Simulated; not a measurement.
## Stack of F-SiC-H chair under Ta2NF2 MXene, upper layer turned by 180° in a perpendicular field

Aim: how the stack of F-SiC-H chair under Ta2NF2 MXene, upper layer turned by 180° screens a field along its normal, and what the field does to its bands. A positive field points along +c.

Main program and level: unnamed code; plane-wave DFT, PBE-D3(BJ), built-in PAW.

### Step 1. The structure

The cell holds 9 atoms: 1 H, 1 C, 1 Si, 3 F, 2 Ta and 1 N. Its edges and angles: a = 3.120 Å, b = 3.120 Å, c = 52.354 Å, α = 90.0°, β = 90.0°, γ = 120.0°. Regions: layer 1: F-SiC-H chair, 4 atoms (1 H, 1 C, 1 Si and 1 F); layer 2: Ta2NF2 MXene, 5 atoms (2 F, 2 Ta and 1 N). Vacuum lies along c.

### Step 2. Relaxing the slab

The starting cell is a guess, so the in-plane lattice and the atoms are relaxed first, with the slab cut off from its images along the normal.

The input, input.yaml:

```yaml
crystal:
  lattice:
    - [3.12004, 0.0, 0.0]
    - [-1.56002, 2.7020339008, 0.0]
    - [0.0, 0.0, 52.3535730258]
  atoms:
    - { symbol: H, position: [0.6666666667, 0.3333333333, 0.3982536204] }
    - { symbol: C, position: [0.6666666667, 0.3333333333, 0.418691576] }
    - { symbol: Si, position: [0.3333333333, 0.6666666667, 0.4305977994] }
    - { symbol: F, position: [0.3333333333, 0.6666666667, 0.4626872997] }
    - { symbol: F, position: [0.0, 0.0, 0.514259711] }
    - { symbol: Ta, position: [0.6666666667, 0.3333333333, 0.5342279111], spin: 1.0 }
    - { symbol: "N", position: [0.3333333333, 0.6666666667, 0.5580030453] }
    - { symbol: Ta, position: [0.0, 0.0, 0.5817781795], spin: 1.0 }
    - { symbol: F, position: [0.6666666667, 0.3333333333, 0.6017463796] }
  periodic: [true, true, false]
magnetization:
  spin_polarized: true
kpoints:
  mp_grid: { grid: [12, 12, 1] }
hamiltonian:
  xc: pbe
  dispersion: d3bj
scf:
  occupations: { method: fermi_dirac, width: 0.05 }
  convergence: { dr2_threshold: 1.0e-09 }
relax:
  f_tol: 0.004
  max_steps: 90
  cell: {}
output:
  write_potential: true
  write_density: true
  volumetric_format: npy
```

Launch:

```console
$ dft run input.yaml --threads 4 --pin off --max-ram 6144MiB --backend cpu --events-out ev --progress --plain --runs-dir out
```

Numbers of over 12 decimals in the logs are rounded to 6 here.

Output:

```text
Warning: relax.cell: scf.convergence.dr2_threshold = 1e-9 eV is looser than the 2.1098526235e-10 eV advised for a relaxation that steers and ends on the stress (1e-10 eV for each atom of the cell: 9, times the square of relax.cell.stress_2d_tol = 0.05 N/m over 20.7 Å (the atoms' height at the walk's start and 5 Å past either face), 2.421e-2 GPa, over a crystal's default 0.05). What an SCF threshold leaves in a stress goes as its square root, and in the free energy as the threshold itself, and one threshold admits the most on a small cell: [figures from the program's tests cut] Set scf.convergence.dr2_threshold to 2.1098526235e-10 eV or tighter. [rest of the remark cut]
Engine: dft, x86_64-unknown-linux-gnu
Pseudopotentials: kind: paw
Pseudopotential: H, paw, valence charge 1, recommended cutoff 420 eV (normal), H.paw
Pseudopotential: C, paw, valence charge 4, recommended cutoff 420 eV (normal), C.paw
Pseudopotential: Si, paw, valence charge 4, recommended cutoff 420 eV (normal), Si.paw
Pseudopotential: F, paw, valence charge 7, recommended cutoff 420 eV (normal), F.paw
Pseudopotential: Ta, paw, valence charge 13, recommended cutoff 420 eV (normal), Ta.paw
Pseudopotential: N, paw, valence charge 5, recommended cutoff 420 eV (normal), N.paw
Functional definition: PBE
  parameter kappa = 0.804
  parameter beta = 0.066725
  exchange = pbe_x(kappa = kappa, mu = beta*pi^2/3)
  correlation = pbe_c(beta = beta)
Crystal: 9 atoms, lattice volume = 441.364 Å³
Basis set: ecut = 420 eV, 8551 PW (Γ), exchange–correlation on 48×48×720 points (8 copies of the dense FFT grid, shifted against one another)
Bands: 41, of which v1, the nominal top of the filled ones, is band 31 counted from 1 (30 counted from 0)
Symmetry: 6 space group operations
Space group: P3m1 (ITA 156), of the structure as read, at distance tolerance 7.6e-5 Å
Magnetic group: BNS 156.49 (UNI 1279), of the structure as read, at distance tolerance 7.6e-5 Å
k-points: 19 of 144 (time reversal used)
Non-local potential: H, projectors of the file, l = 0: 2, l = 1: 1
Non-local potential: C, projectors of the file, l = 0: 2, l = 1: 2, l = 2: 1
Non-local potential: Si, projectors of the file, l = 0: 2, l = 1: 2, l = 2: 2
Non-local potential: F, projectors of the file, l = 0: 2, l = 1: 2, l = 2: 1
Non-local potential: Ta, projectors of the file, l = 0: 3, l = 1: 2, l = 2: 2, l = 3: 1
Non-local potential: N, projectors of the file, l = 0: 2, l = 1: 2, l = 2: 1
PAW form: soft (Blöchl's): semilocal exchange-correlation on the pseudo side does not see the compensation charge
PAW one-centre angular grid: H, 110 points (default); XC on 64 Gauss nodes
PAW one-centre angular grid: C, 110 points (default); XC on 64 Gauss nodes
PAW one-centre angular grid: Si, 110 points (default); XC on 64 Gauss nodes
PAW one-centre angular grid: F, 110 points (default); XC on 64 Gauss nodes
PAW one-centre angular grid: Ta, 590 points (default); XC on 64 Gauss nodes
PAW one-centre angular grid: N, 110 points (default); XC on 64 Gauss nodes
Starting moments: Σ|m| = 2 μB on 2 of 9 sites
Initial wavefunctions: pseudopotential atomic-orbital guess
Functional: x = pbe(κ = 0.804, μ = 0.219515), c = pbe(β = 0.066725)
SCF iter   1: F=—  HF=-23585.154084 eV  |F-HF|=—  |Δ(HF+E_count)|=         —  Δρ=3.26e-2 (↑3.26e-2 ↓3.08e-2)  dr2=2.50e1  dr2_m=9.68e-2  M=0.976 μB ∫|m|=0.987 μB  β_m=0.30  ethr=3.10e-3  ⟨swp⟩=16.9  Hψ=12588  notcnv=0  defer=3
Mixer restart at iter 1: flushing history
preconditioner: auto → LDOS  [metal: Δε(μ)=0.028 eV  Ē_g=12.092 eV  σ=0.050 eV  W_gap=0.14  n_scr=32 (ndim 8)  ℏωp=11.0 eV  f_vac=0.741  D(μ)=2.89/eV (n_scr^D=18)]
spin=Collinear: LDOS preconditioning applied to the charge; magnetization (m = ρ↑ − ρ↓) channel mixes plain (no charge-response kernel on spin).
SCF iter   2: F=—  HF=-23581.040090 eV  |F-HF|=—  |Δ(HF+E_count)|=    4.11e0  Δρ=2.02e-2 (↑2.02e-2 ↓1.83e-2)  dr2=1.29e1  dr2_m=6.18e-2  M=0.849 μB ∫|m|=0.865 μB  β_m=0.39  ethr=3.10e-3  ⟨swp⟩=5.3  Hψ=3902  notcnv=0  defer=86
SCF iter   3: F=—  HF=-23579.770238 eV  |F-HF|=—  |Δ(HF+E_count)|=    1.27e0  Δρ=1.30e-2 (↑1.30e-2 ↓1.19e-2)  dr2=5.28e0  dr2_m=2.77e-2  M=0.812 μB ∫|m|=0.825 μB  β_m=0.69  ethr=3.10e-3  ⟨swp⟩=3.6  Hψ=3205  notcnv=0  defer=86
SCF iter   4: F=—  HF=-23579.116553 eV  |F-HF|=—  |Δ(HF+E_count)|=   6.54e-1  Δρ=5.81e-3 (↑5.81e-3 ↓5.51e-3)  dr2=9.37e-1  dr2_m=6.81e-3  M=0.700 μB ∫|m|=0.712 μB  β_m=0.63  ethr=3.10e-3  ⟨swp⟩=4.2  Hψ=3098  notcnv=0  defer=67
SCF iter   5: F=—  HF=-23578.957891 eV  |F-HF|=—  |Δ(HF+E_count)|=   1.59e-1  Δρ=1.33e-3 (↑1.33e-3 ↓1.07e-3)  dr2=7.13e-2  dr2_m=1.96e-3  M=0.596 μB ∫|m|=0.609 μB  β_m=0.73  ethr=1.54e-3  ⟨swp⟩=4.8  Hψ=3651  notcnv=0  defer=69
SCF iter   6: F=—  HF=-23578.966961 eV  |F-HF|=—  |Δ(HF+E_count)|=         —  Δρ=9.57e-4 (↑9.57e-4 ↓8.53e-4)  dr2=1.19e-2  dr2_m=2.82e-3  M=0.455 μB ∫|m|=0.469 μB  β_m=0.73  ethr=1.17e-4  ⟨swp⟩=4.7  Hψ=3784  notcnv=0  defer=73
SCF iter   7: F=—  HF=-23578.968029 eV  |F-HF|=—  |Δ(HF+E_count)|=   1.07e-3  Δρ=4.92e-4 (↑4.92e-4 ↓4.81e-4)  dr2=3.37e-3  dr2_m=8.32e-4  M=0.411 μB ∫|m|=0.422 μB  β_m=0.86  ethr=1.95e-5  ⟨swp⟩=3.1  Hψ=2889  notcnv=0  defer=67
SCF iter   8: F=—  HF=-23578.969092 eV  |F-HF|=—  |Δ(HF+E_count)|=   1.06e-3  Δρ=2.97e-4 (↑2.96e-4 ↓2.97e-4)  dr2=7.10e-4  dr2_m=1.38e-4  M=0.349 μB ∫|m|=0.356 μB  β_m=0.73  ethr=5.52e-6  ⟨swp⟩=3.8  Hψ=3673  notcnv=0  defer=67
SCF iter   9: F=—  HF=-23578.969135 eV  |F-HF|=—  |Δ(HF+E_count)|=   4.32e-5  Δρ=1.55e-4 (↑1.55e-4 ↓1.25e-4)  dr2=7.66e-4  dr2_m=5.67e-5  M=0.324 μB ∫|m|=0.331 μB  β_m=0.74  ethr=1.16e-6  ⟨swp⟩=3.1  Hψ=3218  notcnv=0  defer=67
SCF iter  10: F=—  HF=-23578.969167 eV  |F-HF|=—  |Δ(HF+E_count)|=   3.18e-5  Δρ=1.09e-4 (↑1.09e-4 ↓9.42e-5)  dr2=1.89e-4  dr2_m=3.92e-5  M=0.314 μB ∫|m|=0.320 μB  β_m=0.87  ethr=1.16e-6  ⟨swp⟩=2.3  Hψ=2172  notcnv=0  defer=67
SCF iter  11: F=—  HF=-23578.969285 eV  |F-HF|=—  |Δ(HF+E_count)|=   1.18e-4  Δρ=7.60e-5 (↑7.60e-5 ↓6.87e-5)  dr2=4.03e-5  dr2_m=1.79e-5  M=0.290 μB ∫|m|=0.295 μB  β_m=0.91  ethr=3.10e-7  ⟨swp⟩=3.0  Hψ=3161  notcnv=0  defer=67
SCF iter  12: F=—  HF=-23578.969585 eV  |F-HF|=—  |Δ(HF+E_count)|=   2.99e-4  Δρ=4.55e-5 (↑4.55e-5 ↓4.45e-5)  dr2=1.79e-5  dr2_m=6.71e-6  M=0.263 μB ∫|m|=0.268 μB  β_m=0.96  ethr=6.60e-8  ⟨swp⟩=3.6  Hψ=3483  notcnv=0  defer=67
SCF iter  13: F=—  HF=-23578.969618 eV  |F-HF|=—  |Δ(HF+E_count)|=   3.36e-5  Δρ=2.30e-5 (↑2.02e-5 ↓2.30e-5)  dr2=2.91e-6  dr2_m=1.51e-6  M=0.236 μB ∫|m|=0.240 μB  β_m=0.98  ethr=2.94e-8  ⟨swp⟩=4.3  Hψ=3660  notcnv=0  defer=67
[...]
SCF iter  10: F=—  HF=-23581.206740 eV  |F-HF|=—  |Δ(HF+E_count)|=   3.23e-6  Δρ=4.48e-7 (↑4.45e-7 ↓4.48e-7)  dr2=3.19e-7  dr2_m=4.25e-14  M=0.000 μB ∫|m|=0.000 μB  β_m=0.72  ethr=2.29e-10  ⟨swp⟩=2.0  Hψ=1638  notcnv=0
SCF iter  11: F=—  HF=-23581.206740 eV  |F-HF|=—  |Δ(HF+E_count)|=   1.62e-7  Δρ=1.76e-7 (↑1.76e-7 ↓1.75e-7)  dr2=2.40e-9  dr2_m=1.41e-14  M=0.000 μB ∫|m|=0.000 μB  β_m=0.66  ethr=2.29e-10  ⟨swp⟩=2.0  Hψ=1702  notcnv=0
SCF iter  12: F=—  HF=-23581.206759 eV  |F-HF|=—  |Δ(HF+E_count)|=   1.86e-5  Δρ=1.32e-7 (↑1.30e-7 ↓1.32e-7)  dr2=7.73e-10  dr2_m=1.13e-14  M=-0.000 μB ∫|m|=0.000 μB  β_m=0.78  ethr=3.93e-12  ⟨swp⟩=4.5  Hψ=3510  notcnv=0
SCF iter  13: F=—  HF=-23581.206759 eV  |F-HF|=—  |Δ(HF+E_count)|=   5.44e-9  Δρ=1.84e-7 (↑1.84e-7 ↓1.83e-7)  dr2=3.93e-8  dr2_m=2.18e-15  M=0.000 μB ∫|m|=0.000 μB  β_m=0.84  ethr=1.27e-12  ⟨swp⟩=3.8  Hψ=2962  notcnv=0  recentre
SCF iter  14: F=—  HF=-23581.206759 eV  |F-HF|=—  |Δ(HF+E_count)|=   1.03e-7  Δρ=9.24e-8 (↑9.23e-8 ↓9.24e-8)  dr2=6.48e-9  dr2_m=4.00e-16  M=0.000 μB ∫|m|=0.000 μB  β_m=0.60  ethr=1.27e-12  ⟨swp⟩=3.7  Hψ=2806  notcnv=0
SCF iter  15: F=—  HF=-23581.206759 eV  |F-HF|=—  |Δ(HF+E_count)|=   1.62e-8  Δρ=4.18e-8 (↑4.18e-8 ↓4.10e-8)  dr2=1.45e-9  dr2_m=1.96e-15  M=0.000 μB ∫|m|=0.000 μB  β_m=0.80  ethr=1.27e-12  ⟨swp⟩=2.1  Hψ=1785  notcnv=0
iter 16 met the thresholds in force, and the SCF goes on: an eigenvalue changes by 0.06 meV, over its tolerance of 0.05 meV (output.eigenvalues, Limitations)
SCF iter  16: F=-23581.206759 eV  HF=-23581.206759 eV  |F-HF|=4.73e-11  |Δ(HF+E_count)|=   9.17e-9  Δρ=2.94e-8 (↑2.94e-8 ↓2.90e-8)  dr2=4.85e-11  dr2_m=7.44e-16  M=0.000 μB ∫|m|=0.000 μB  β_m=0.54  ethr=1.27e-12  ⟨swp⟩=16.3  Hψ=10785  notcnv=0
SCF iter  17: F=-23581.206759 eV  HF=-23581.206759 eV  |F-HF|=8.11e-10  |Δ(HF+E_count)|=  6.66e-10  Δρ=9.95e-9 (↑9.95e-9 ↓9.41e-9)  dr2=3.36e-12  dr2_m=4.39e-16  M=0.000 μB ∫|m|=0.000 μB  ethr=1.00e-12  ⟨swp⟩=7.1  Hψ=8125  notcnv=0
the starting moments were not kept: the SCF closed with an absolute magnetisation of 1.4e-8 μB, where they sum to 2 μB in size (2 sites). That is at most 0.1 of that sum. Measured as dr2_m measures the in/out step, that magnetisation stands 4.7e-17 eV from none, at or under the dr2_threshold of 1.0e-9 eV: it is no larger than a step whose dr2_m would equal this threshold.
SCF 13 converged in 17 iterations: F = -23581.206759 eV  dr2 = 3.36e-12
relax step  13: F+E_penalty+E_count = -23581.20675912 eV  Δ(F+E_penalty+E_count) = -1.418e-3 eV  max|allowed force component| = 1.009e-3 eV/Å  Δτ_max = 0.0000 Å  P = +0.016 N/m  Ω = 469.046 Å³  fix = [c, alpha, beta]  reactions: c +0.000 N/m  stress off target by 1.62e-2 N/m on what of the cell is left free  SCF on the basis re-selected at this cell (its energy is not comparable with the rows above)  (17 SCF iters)
basis re-selected at this cell: Δ(F+E_penalty+E_count) = -1.418e-3 eV, ΔP = +0.013 N/m vs the last step (what re-selecting the basis moved, of the pressure what is left beyond the Pulay correction that the steps carried, after the strain that the cell walked since its last selection, with what the two solves' SCF thresholds leave and, on support functions, any second-order correction that the steps lacked; it is no m [...]
WARN: The output density's exchange-correlation potential varies sharply where the density is thin. Do not read a vacuum level from v_tot or v_xc, or from such a field of the output density. On a cell that repeats whose density bears no net charge and no dipole along the vacuum's axis use v_es (v_loc + v_h of the components); under efield.dipole_correction with no amplitude use v_es + v_field, which holds any externa [...]
SCF converged after 17 iterations
an eigenvalue changed by more than its tolerance at an iteration that met the thresholds in force, so the SCF went on 1 time: the last check found none over its tolerance
Magnetization: 0.0000 μB (30.5000 up, 30.5000 down)
Absolute magnetization: 0.0000 μB (∫|ρ↑−ρ↓|, with the PAW one-centre terms)
Spin contamination: 0.0000 ħ² per cell (⟨S²⟩ above its minimum at these occupations)
Per-site moments (μB) at R_I (Å): [(2.67356485924377e-10, 0.457873), (-7.797013730896112e-11, 0.457873), (2.299157960520689e-10, 0.662102), (-2.9321682384034114e-9, 0.662102), (1.2025431115684072e-10, 0.942773), (-8.708566573119207e-10, 0.874402), (-7.544270849750514e-10, 0.872028), (8.655164197827161e-10, 0.872028), (3.602350725515561e-10, 0.951019)]
Free energy (F): -23581.206759 eV
Harris-Foulkes:  -23581.206759 eV  (|F-HF|=8.11e-10)
Internal energy: -23581.194993 eV  (E = F + TS)
E sigma→0 (E₀):  -23581.200876 eV
Entropy (-TS):   -0.011766 eV (-1.307 meV/atom)
Fermi energy:    -2.509584 eV
--- Per-component energies (eV) ---
  E_band       = -1341.699935
  E_kinetic    = 1639.590917
  E_local      = -369862.262317  (includes V_loc(G=0)·N_el)
  E_nonlocal   = 349.213145
  E_hartree    = 183949.626782
  E_xc         = -851.075714
  E_vxc        = -912.530525  (∫ρ·V_xc dr)
  E_paw        = -18136.079086  (= ΣΔE_a)
  E_vpaw       = -454.969470  (= ΣTr[D̂ρ^β])
  E_aug_tail   = 0.005303  (compensation charges beyond the density's cutoff)
  E_ewald      = 179331.330828
  E_disp       = -1.544852  (pairwise vdW)
  E_smearing   = -0.011766  (= −TS)
  E_closure    = -0.000000  (closes the sum)
  Σ components = -23581.206759   (vs F -23581.206759, Δ=0.00e0)
--- Forces (eV/Å), atoms counted from 1 ---
  atom   1  H     -0.00000000    -0.00000000     0.00048169
  atom   2  C      0.00000000     0.00000000     0.00079010
  atom   3  Si     0.00000000    -0.00000000    -0.00001880
  atom   4  F      0.00000000     0.00000000    -0.00100247
  atom   5  F     -0.00000000    -0.00000000    -0.00071825
  atom   6  Ta     0.00000000     0.00000000     0.00055687
  atom   7  N      0.00000000     0.00000000     0.00007813
  atom   8  Ta    -0.00000000    -0.00000000     0.00019472
  atom   9  F      0.00000000     0.00000000    -0.00030525
  max |Σ_I F_I| component: 5.67e-5 eV/Å
--- 2D stress c σ (N/m, compression-positive) ---
        0.016248       0.000000      -0.000000
        0.000000       0.016248      -0.000000
       -0.000000      -0.000000       0.000000
  P = ½ c Tr σ = 0.0162 N/m
--- Band table (eV; the first three rows and the last of 38) ---
  k-point 0 ↑: bands = [... 27 lower, -6.6370, -5.0103, -5.0103, -3.2340, -2.6475, -2.5649, -1.9327, -1.7684, ... 6 higher]
  k-point 1 ↑: bands = [... 27 lower, -6.7526, -5.2241, -4.8608, -3.1135, -2.4556, -2.2785, -1.9582, -1.5670, ... 6 higher]
  k-point 2 ↑: bands = [... 27 lower, -7.0357, -5.6502, -4.4389, -3.1266, -2.0889, -2.0301, -1.6983, -1.3438, ... 6 higher]
  k-point 18 ↓: bands = [... 27 lower, -9.0804, -4.2939, -4.2505, -4.1943, -0.5743, -0.5211, -0.5084, 0.0960, ... 6 higher]
  the weakly bound empty levels are not read free of the cell's end (no_gap_told)
--- Relaxed structure (11 steps of the walk, 10 accepted, 2 SCFs on fresh bases) ---
  F+E_penalty+E_count = -23581.20675912 eV   max|allowed force component| = 1.009e-3 eV/Å   (the final SCF, on the basis selected at the relaxed cell)
  cell:  # Å, volume = 469.0456 Å³
    - [3.216393, 7.131520767281398e-18, 0]
    - [-1.608196, 2.785478, 0]
    - [0, 0, 52.3535730258]
  atoms:
    - { symbol: H, position: [0.666667, 0.333333, 0.403408] }
    - { symbol: C, position: [0.666667, 0.333333, 0.424610] }
    - { symbol: Si, position: [0.333333, 0.666667, 0.434701] }
    - { symbol: F, position: [0.333333, 0.666667, 0.465360] }
    - { symbol: F, position: [-3.083952846216876e-17, -1.8503717076816345e-17, 0.509420] }
    - { symbol: Ta, position: [0.666667, 0.333333, 0.534869] }
    - { symbol: N, position: [0.333333, 0.666667, 0.554395] }
    - { symbol: Ta, position: [-3.083952846216884e-17, -1.8503717076816508e-17, 0.573692] }
    - { symbol: F, position: [0.666667, 0.333333, 0.599791] }
```

It took 4.9 min on 4 threads of Intel Xeon Platinum 8488C (Sapphire Rapids), shared host; peak memory 1.4 GiB; 19 min of CPU time.

Step by step:

```
step  energy less that of the first step (eV)  largest force component (eV/Å)  volume (Å³)
   1                                   0.0000                          5.6966       441.36
   2                                  -1.8765                          2.6940       445.58
   3                                  -1.6215                          4.9915       453.94
   4                                  -2.1737                          0.8346       458.04
   5                                  -2.1739                          0.8274       458.05
   6                                  -2.2033                          0.2846       465.56
   7                                  -2.2052                          0.0549       467.19
   8                                  -2.2054                          0.0172       467.31
   9                                  -2.2055                          0.0015       467.21
 10*                                  -2.2363                          0.0023       467.21
  11                                  -2.2359                          0.0083       468.78
  12                                  -2.2357                          0.0012       469.05
 13*                                  -2.2371                          0.0010       469.05
```

Relaxation steps marked * repeat the geometry before them on a plane-wave basis chosen anew for their cell, so energy and pressure can jump there. Relaxation step 3 was tried and not accepted.

The run keeps the 6 symmetry operations that it works with, so distortions that break them were not tested.

```
cell as run  before  after  change
      a (Å)   3.120  3.216  +3.1 %
      b (Å)   3.120  3.216  +3.1 %
```

The atoms that moved most (Å, along periodic axes as changes of fractional coordinates times the final cell, across vacuum about the mean position):

```
atom     dx     dy      dz  length
 Ta8  0.000  0.000  -0.423   0.423
  C2  0.000  0.000   0.310   0.310
  H1  0.000  0.000   0.270   0.270
  F5  0.000  0.000  -0.253   0.253
 Si3  0.000  0.000   0.215   0.215
  N7  0.000  0.000  -0.189   0.189
  F4  0.000  0.000   0.140   0.140
  F9  0.000  0.000  -0.102   0.102
```

The relaxed structure:

```cif
data_structure
_symmetry_space_group_name_H-M 'P 1'
_symmetry_Int_Tables_number 1
_cell_length_a 3.2164
_cell_length_b 3.2164
_cell_length_c 52.3536
_cell_angle_alpha 90.000
_cell_angle_beta 90.000
_cell_angle_gamma 120.000
_cell_volume 469.05
loop_
_atom_site_label
_atom_site_type_symbol
_atom_site_fract_x
_atom_site_fract_y
_atom_site_fract_z
_atom_site_occupancy
H1 H 0.66667 0.33333 0.40341 1
C2 C 0.66667 0.33333 0.42461 1
Si3 Si 0.33333 0.66667 0.43470 1
F4 F 0.33333 0.66667 0.46536 1
F5 F 0.00000 0.00000 0.50942 1
Ta6 Ta 0.66667 0.33333 0.53487 1
N7 N 0.33333 0.66667 0.55439 1
Ta8 Ta 0.00000 0.00000 0.57369 1
F9 F 0.66667 0.33333 0.59979 1
```

This step gave:

```yaml
energy_at_zero_smearing: -23581.2009 eV
```

The lattice constant a goes from 3.120 to 3.216 Å.

[end of part 1 of 4]

[Logs are printed without paths, hosts, clocks, repeated set-up lines and the standing remarks that a program may print on its own settings, such as how far it seeks lower states.]

[Hosts, paths, dates, database ids (printed as entryN), source tags and the programs' standing remarks are cut or masked in the printed files.]

[Maps of the electrostatic potential energy from the program leave out the sawtooth potential of an applied field or a dipole correction, so their vacuum need not be flat; planar profiles and work functions include it.]
